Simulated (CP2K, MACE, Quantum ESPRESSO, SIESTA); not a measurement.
# Counterpoise by hand: WSe2 on Al(111) (50 atoms), CP2K double zeta, PBE+D3(BJ)

The cell holds 50 atoms (32 Al, 6 W and 12 Se). Recipe: 1 layer(s) of WSe2 at its own lattice constant on a slab of Al(111) strained in the plane by up to 0.6 % to a common cell of 57 Å^2; gaps of 2.95 Å as starting values, 15 Å of vacuum, lowest layers held; not relaxed, displaced by a Gaussian of 0.01 Å. Lattice constants are starting values near those of PBE.

Calculated with CP2K 2026.2: PBE+D3(BJ); DZVP-MOLOPT-SR, GTH-PBE potentials, 600 Ry; k-points 2×1×1. All runs use one cell and frozen positions; the face is 57.27 Å².

| run | free energy (eV) |
| --- | --- |
| whole cell | -16044.636 |
| lower part alone | -1805.443 |
| upper part alone | -14237.097 |
| lower part, with the upper part's basis functions | -1805.497 |
| upper part, with the lower part's basis functions | -14237.155 |

**Question.** Find the interaction energy per area with and without counterpoise, and the basis set superposition error of each part.

**Working.**

Uncorrected: -16044.636 − (-1805.443) − (-14237.097) = -2.096 eV, or -36.6 meV/Å².

The added functions change the lower part by -1805.497 − (-1805.443) = -0.054 eV and the upper part by -14237.155 − (-14237.097) = -0.058 eV, both downwards, as a larger basis should.

Counterpoise: -16044.636 − (-1805.497) − (-14237.155) = -1.984 eV, or -34.6 meV/Å².

A plane-wave run of the same three cells (Quantum ESPRESSO, PBE+D3(BJ); plane waves, SSSP efficiency, 45/360 Ry; k-points 2×1×1), whose basis doesn't follow the atoms, gives -2.085 eV, or -36.4 meV/Å². The uncorrected value lies 0.2 meV/Å² from it and the corrected one 1.8, on the other side.

Limits: the two programs also differ in potentials, and the geometry isn't a DFT minimum.

Wall times in the study that this comes from, which may hold more runs than are used here (PBE+D3(BJ), k-mesh 2×1×1), on shared hosts:

| program | run | formula | atoms | basis | hardware | runs | wall time |
| --- | --- | --- | --- | --- | --- | --- | --- |
| Quantum ESPRESSO's pw.x | SCF | Al16W3Se6 | 50 | – | 4 MPI ranks of Arm Neoverse V2 | 1 | 13 min |
| Quantum ESPRESSO's pw.x | SCF | Al | 32 | – | 4 MPI ranks of Arm Neoverse V2 | 1 | 5.6 min |
| Quantum ESPRESSO's pw.x | SCF | WSe2 | 18 | – | 4 MPI ranks of Arm Neoverse V2 | 1 | 5.7 min |

[Hosts, paths, dates, database ids (printed as entryN), source tags and the programs' standing remarks are cut or masked in the printed files.]

[This study's Quantum ESPRESSO runs used version 7.5.]
